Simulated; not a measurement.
# What other settings do to the phonons of CdBr2 (model cell, started as rutile)

Aim: a phonon run on CdBr2 (model cell, started as rutile) at the usual settings, then tests of other inputs against it.

Calculated with an electronic-structure code; DFT PBE, scalar-relativistic, plane waves, PAW.

Most raw output is cut from this account.

The structure was built from a prototype and need not be the compound's stable phase.

### 1. The structure

Symmetry: P4_2/mnm, No. 136, tetragonal system. Conventional cell: a = 6.828 Å, b = 6.828 Å, c = 4.082 Å, α = 90.00°, β = 90.00°, γ = 90.00°. Cd has 6 Br at 2.75 to 2.98 Å nearest. Nearest to Br lie 3 Cd at 2.75 to 2.98 Å. Farther neighbours and most contacts between anions are not listed.

As a file:

```cif
data_structure
_symmetry_space_group_name_H-M 'P4_2/mnm'
_symmetry_Int_Tables_number 136
_cell_length_a 6.8278
_cell_length_b 6.8278
_cell_length_c 4.0815
_cell_angle_alpha 90.000
_cell_angle_beta 90.000
_cell_angle_gamma 90.000
_cell_volume 190.28
loop_
_atom_site_label
_atom_site_type_symbol
_atom_site_symmetry_multiplicity
_atom_site_Wyckoff_symbol
_atom_site_fract_x
_atom_site_fract_y
_atom_site_fract_z
_atom_site_occupancy
Cd1 Cd 2 a 0.00000 0.00000 0.00000 1
Br1 Br 4 f 0.30853 0.30853 0.00000 1
```

### 2. Modes at Γ

The cell comes from relaxations at this level that are not shown. The zone centre comes first: it holds the modes that light can see, as far as symmetry allows. The response to a homogeneous field gives the Born charges and the dielectric tensor, and its change with displacement the Raman tensors.

input.yaml reads:

```yaml
crystal:
  lattice:
    - [6.827804342, 0.0, 0.0]
    - [0.0, 6.827804342, 0.0]
    - [0.0, 0.0, 4.0815411537]
  atoms:
    - { symbol: Cd, position: [0.0, 0.0, 0.0] }
    - { symbol: Cd, position: [0.5, 0.5, 0.5] }
    - { symbol: Br, position: [0.3085301342, 0.3085301342, 0.0] }
    - { symbol: Br, position: [0.6914698658, 0.6914698658, 0.0] }
    - { symbol: Br, position: [0.8085301342, 0.1914698658, 0.5] }
    - { symbol: Br, position: [0.1914698658, 0.8085301342, 0.5] }
kpoints:
  mp_grid: { grid: [4, 4, 6] }
hamiltonian:
  xc: pbe
scf:
  occupations: { method: fixed }
output:
  eigenvalues: true
phonons:
  method: dfpt
  dielectric: true
  rigid_motions: translations
  raman: true
```

Started as:

```console
> dft run input.yaml --threads 8 --pin off --max-ram 14336MiB --backend cpu --events-out ev --progress --plain --runs-dir out
```

Elapsed: 2.5 min, on 8 threads of Arm Neoverse V2, shared host; peak memory 2.9 GiB.

This step gave:

| Item | Value |
| --- | --- |
| gap on the k-mesh | 1.559 eV |
| volume per atom | 31.71 Å³ |
| sum-rule residual before enforcement | 1.23e-4 eV/Å² |
| miss of the charge sum rule | 0.005387 e |
| estimated error of the dielectric tensor | 0.02098 |
| estimated error of the Born charges | 0.02917 e |
| point group | 4/mmm |
| highest optical mode at the zone centre (no LO-TO term) | 160.4 cm⁻¹ |
| lowest optical zone-centre mode | -9.55 cm⁻¹ |
| mean high-frequency dielectric constant | 4.464 |
| largest Born charge (third of the trace) | 2.705 e |
| top of the zone-centre spectrum with the field | 178.2 cm⁻¹ |

Without the LO-TO term. Patterns of degenerate modes are one choice out of their space. The modes at Γ (shares of kinetic energy by element, %) (negative means imaginary):

```
mode  frequency (cm⁻¹)  symmetry  Cd %  Br %
   1              -9.6       B1g     0   100
   2               0.0  acoustic    41    59
   3               0.0  acoustic    41    59
   4               0.0  acoustic    41    59
   5              23.5        Eu    57    43
   6              23.5        Eu    57    43
   7              41.4       B1u    58    42
   8              57.9       A2g     0   100
   9              71.6        Eu    44    56
  10              71.6        Eu    44    56
  11              77.7        Eg     0   100
  12              77.7        Eg     0   100
  13             123.3       A1g     0   100
  14             132.0       A2u    59    41
  15             139.9       B1u    42    58
  16             148.8        Eu    58    42
  17             148.8        Eu    58    42
  18             160.4       B2g     0   100
```

Displacements in mode 6 (23.5 cm⁻¹), the largest set to 1:
```
Cd1  0.29 -0.21  0.00
Cd2  1.00 -0.98  0.00
Br3 -0.74  0.73  0.00
Br4 -0.74  0.73  0.00
Br5 -0.17  0.11  0.00
Br6 -0.17  0.11  0.00
```

Displacements in mode 12 (77.7 cm⁻¹), the largest set to 1:
```
Cd1  0.00  0.00  0.00
Cd2  0.00  0.00  0.00
Br3  0.00  0.00 -1.00
Br4  0.00  0.00  1.00
Br5  0.00  0.00 -0.25
Br6  0.00  0.00  0.25
```

Before it was imposed, the acoustic sum rule was missed by 1.2e-4 eV/Å² and the charge sum rule by 0.0054 e. Small misses are needed for a sound result but don't prove that mesh and cutoff are converged. The lowest optical mode is slightly imaginary, 9.6i cm⁻¹, too near zero to call.

The log warns of the k mesh: “the force constants stand on the 4×4×6 k-mesh, whose period is 10.40 times the interband length at k = (0.0000, 0.0000, 0.0000), direct gap 1.559 eV, under 14: take them and everything formed from them as unconverged”.

### 3. Phonons on a q mesh

The mesh has a single point along some directions, so zone-edge points there are not solved. Linear response on a 1×1×2 q mesh gives force constants as far as a supercell of that size would, and the tensors from the zone-centre run are typed in so that the long-range dipole term is interpolated apart.

input.yaml, the sections that differ from step 2:

```yaml
phonons:
  method: dfpt
  qmesh: [1, 1, 2]
  temperatures: { t_max: 1000, t_step: 50 }
  qpath:
    path:
      - [[0.0, 0.0, 0.0], [0.0, 0.5, 0.0], [0.5, 0.5, 0.0], [0.0, 0.0, 0.0], [0.0, 0.0, 0.5], [0.0, 0.5, 0.5], [0.5, 0.5, 0.5], [0.0, 0.0, 0.5]]
      - [[0.0, 0.5, 0.0], [0.0, 0.5, 0.5]]
      - [[0.5, 0.5, 0.0], [0.5, 0.5, 0.5]]
    npoints: 10
  non_analytic_term:
    high_frequency_dielectric_tensor: [[4.3635, 0.0, 0.0], [0.0, 4.3635, 0.0], [0.0, 0.0, 4.6637]]
    born_effective_charges:
      - { species: Cd, tensor: [[2.5968, 0.3967, 0.0], [0.3967, 2.5968, 0.0], [0.0, 0.0, 2.9211]] }
      - { species: Cd, tensor: [[2.5968, -0.3967, 0.0], [-0.3967, 2.5968, 0.0], [0.0, 0.0, 2.9211]] }
      - { species: Br, tensor: [[-1.2984, -0.7176, 0.0], [-0.7176, -1.2984, 0.0], [0.0, 0.0, -1.4606]] }
      - { species: Br, tensor: [[-1.2984, -0.7176, 0.0], [-0.7176, -1.2984, 0.0], [0.0, 0.0, -1.4606]] }
      - { species: Br, tensor: [[-1.2984, 0.7176, 0.0], [0.7176, -1.2984, 0.0], [0.0, 0.0, -1.4606]] }
      - { species: Br, tensor: [[-1.2984, 0.7176, 0.0], [0.7176, -1.2984, 0.0], [0.0, 0.0, -1.4606]] }
    source: "zone-centre run at this cell"
# crystal, kpoints, hamiltonian, scf, output: as in step 2
```

Elapsed: 29 s, on 8 threads; peak memory 1.4 GiB.

Numbers from this step:

| Item | Value |
| --- | --- |
| sum-rule residual before enforcement | 6.71e-5 eV/Å² |
| lowest mode on the q mesh (acoustic modes at Γ apart) | -9.55 cm⁻¹ |
| highest frequency at a solved wavevector (no LO-TO term at Γ) | 165.7 cm⁻¹ |

Frequencies (cm⁻¹) solved at each irreducible wavevector; negative means imaginary. Frequencies by wavevector, by row:

```
q in reciprocal lattice units  star  mode 1  mode 2  mode 3  mode 4  mode 16  mode 17  mode 18
                        0 0 0     1    -9.6       0       0       0    148.8    148.8    160.4
                     0 0 -0.5     1    33.6    33.6    34.4    34.4    141.7    165.7    165.7
```

Symmetry leaves 2 wavevectors to solve. The lowest mode among them, the acoustic zeros apart, lies at Γ and is slightly imaginary, 9.6i cm⁻¹, too near zero to call.

### 4. Test: SCF threshold 0.001 eV

The change under test: SCF threshold 0.001 eV. Left out, the threshold of a response run is 1e-10 eV or tighter, since second derivatives need a tighter ground state than energies do; the typed value is looser. Against the base run the input also has its own field response in place of the typed tensors and a cap on SCF iterations.

input.yaml, the sections that differ from step 3:

```yaml
scf:
  occupations: { method: fixed }
  max_iter: 90
  convergence: { dr2_threshold: 0.001 }
phonons:
  method: dfpt
  dielectric: true
  rigid_motions: translations
  qmesh: [1, 1, 2]
  temperatures: { t_max: 1000, t_step: 50 }
  qpath:
    path:
      - [[0.0, 0.0, 0.0], [0.0, 0.5, 0.0], [0.5, 0.5, 0.0], [0.0, 0.0, 0.0], [0.0, 0.0, 0.5], [0.0, 0.5, 0.5], [0.5, 0.5, 0.5], [0.0, 0.0, 0.5]]
      - [[0.0, 0.5, 0.0], [0.0, 0.5, 0.5]]
      - [[0.5, 0.5, 0.0], [0.5, 0.5, 0.5]]
    npoints: 10
# crystal, kpoints, hamiltonian, output: as in step 3
```

The job ended after 59 s (8 threads; peak memory 1.9 GiB).

Numbers from this step:

```
sum-rule residual before enforcement                  : 0.006147 eV/Å²
miss of the charge sum rule                           : 0.01119 e
estimated error of the dielectric tensor              : 0.02136
estimated error of the Born charges                   : 0.04047 e
lowest optical zone-centre mode                       : -9.56 cm⁻¹
mean high-frequency dielectric constant               : 4.462
largest Born charge (third of the trace)              : 2.704 e
lowest mode on the q mesh (acoustic modes at Γ apart) : -9.56 cm⁻¹
```

Frequencies (cm⁻¹) solved at each irreducible wavevector; negative means imaginary. Frequencies by wavevector, by row:

```
q in reciprocal lattice units  star  mode 1  mode 2  mode 3  mode 4  mode 16  mode 17  mode 18
                        0 0 0     1    -9.6       0       0       0    148.8    148.8    160.4
                     0 0 -0.5     1    33.6    33.6    34.4    34.4    141.7    165.7    165.7
```

Without the LO-TO term. Patterns of degenerate modes are one choice out of their space. Modes at Γ, with each element's share of the kinetic energy (negative means imaginary):

(Unchanged from step 2.)

With SCF threshold 0.001 eV the modes on the same q mesh, paired by rank, move by less than 0.1 cm⁻¹. The program converged the ground state far past the typed threshold, as a response run does, so the frequencies hardly move; the sum-rule residuals can still show it.

The log warns of the k mesh: “the force constants stand on the 4×4×6 k-mesh, whose period is 10.40 times the interband length at k = (0.0000, 0.0000, 0.0000), direct gap 1.559 eV, under 14: take them and everything formed from them as unconverged”.

### 5. Test: Fermi-Dirac smearing 0.25 eV

The change under test: Fermi-Dirac smearing 0.25 eV. Smearing changes how the states near the Fermi level or the gap screen a displacement. Against the base run the input also has no typed dielectric and Born tensors.

input.yaml, as its differences from that of step 4:

```diff
@@ -17,5 +17,3 @@
 scf:
-  occupations: { method: fixed }
-  max_iter: 90
-  convergence: { dr2_threshold: 0.001 }
+  occupations: { method: fermi_dirac, width: 0.25 }
 output:
@@ -24,4 +22,2 @@
   method: dfpt
-  dielectric: true
-  rigid_motions: translations
   qmesh: [1, 1, 2]
```

It took 32 s on 8 threads; peak memory 1.5 GiB; 4 min of CPU time.

Numbers from this step:

| Property | Result |
| --- | --- |
| gap on the k-mesh | 1.563 eV |
| sum-rule residual before enforcement | 8.33e-5 eV/Å² |
| highest optical mode at the zone centre (no LO-TO term) | 160 cm⁻¹ |
| lowest optical zone-centre mode | -9.44 cm⁻¹ |
| lowest mode on the q mesh (acoustic modes at Γ apart) | -9.44 cm⁻¹ |
| highest frequency at a solved wavevector (no LO-TO term at Γ) | 165.4 cm⁻¹ |

Frequencies (cm⁻¹) solved at each irreducible wavevector; negative means imaginary. Frequencies by wavevector, by row:

```
q in reciprocal lattice units  star  mode 1  mode 2  mode 3  mode 4  mode 16  mode 17  mode 18
                        0 0 0     1    -9.4       0       0       0    148.2    148.2      160
                     0 0 -0.5     1      34      34    34.4    34.4    141.7    165.4    165.4
```

Without the LO-TO term. Patterns of degenerate modes are one choice out of their space. Modes at Γ, with each element's share of the kinetic energy (negative means imaginary):

```
mode  frequency (cm⁻¹)  symmetry  Cd %  Br %
   1              -9.4       B1g     0   100
   2               0.0  acoustic    41    59
   3               0.0  acoustic    41    59
   4               0.0  acoustic    41    59
   5              23.7        Eu    57    43
   6              23.7        Eu    57    43
   7              41.4       B1u    58    42
   8              57.8       A2g     0   100
   9              71.7        Eu    44    56
  10              71.7        Eu    44    56
  11              77.9        Eg     0   100
  12              77.9        Eg     0   100
  13             122.4       A1g     0   100
  14             132.1       A2u    59    41
  15             140.0       B1u    42    58
  16             148.2        Eu    57    43
  17             148.2        Eu    57    43
  18             160.0       B2g     0   100
```

With Fermi-Dirac smearing 0.25 eV the modes on the same q mesh, paired by rank, move by up to 0.8 cm⁻¹.

### 6. Results

```
highest optical mode at the zone centre (no LO-TO term), base                         : 160 cm⁻¹
lowest optical zone-centre mode, base                                                 : -9.6 cm⁻¹
highest optical mode at the zone centre (no LO-TO term), SCF threshold 0.001 eV       : 160 cm⁻¹
lowest optical zone-centre mode, SCF threshold 0.001 eV                               : -9.6 cm⁻¹
highest optical mode at the zone centre (no LO-TO term), Fermi-Dirac smearing 0.25 eV : 160 cm⁻¹
lowest optical zone-centre mode, Fermi-Dirac smearing 0.25 eV                         : -9.4 cm⁻¹
```

With SCF threshold 0.001 eV the modes on the same q mesh, paired by rank, move by less than 0.1 cm⁻¹. The program converged the ground state far past the typed threshold, as a response run does, so the frequencies hardly move; the sum-rule residuals can still show it. With Fermi-Dirac smearing 0.25 eV the modes on the same q mesh, paired by rank, move by up to 0.8 cm⁻¹. With the field response the log warns that the k mesh is coarse for the force constants too, so the frequencies may not be converged. The q mesh is too sparse to interpolate, so only the solved wavevectors are given. The program warns that the interpolation holds no quadrupole term, so branches close to Γ can be off in this crystal. An optical mode within 15 cm⁻¹ of zero is at the mercy of small errors in the force constants, and even its sign is uncertain. The starting cell was built on a prototype and not taken from a measurement, so the phase need not exist. These are harmonic frequencies at zero temperature: anharmonic shifts, linewidths and thermal expansion are left out.

[Logs are printed without paths, hosts, clocks, repeated set-up lines and the standing remarks that a program may print on its own settings, such as how far it seeks lower states.]

[Hosts, paths, dates, database ids (printed as entryN), source tags and the programs' standing remarks are cut or masked in the printed files.]
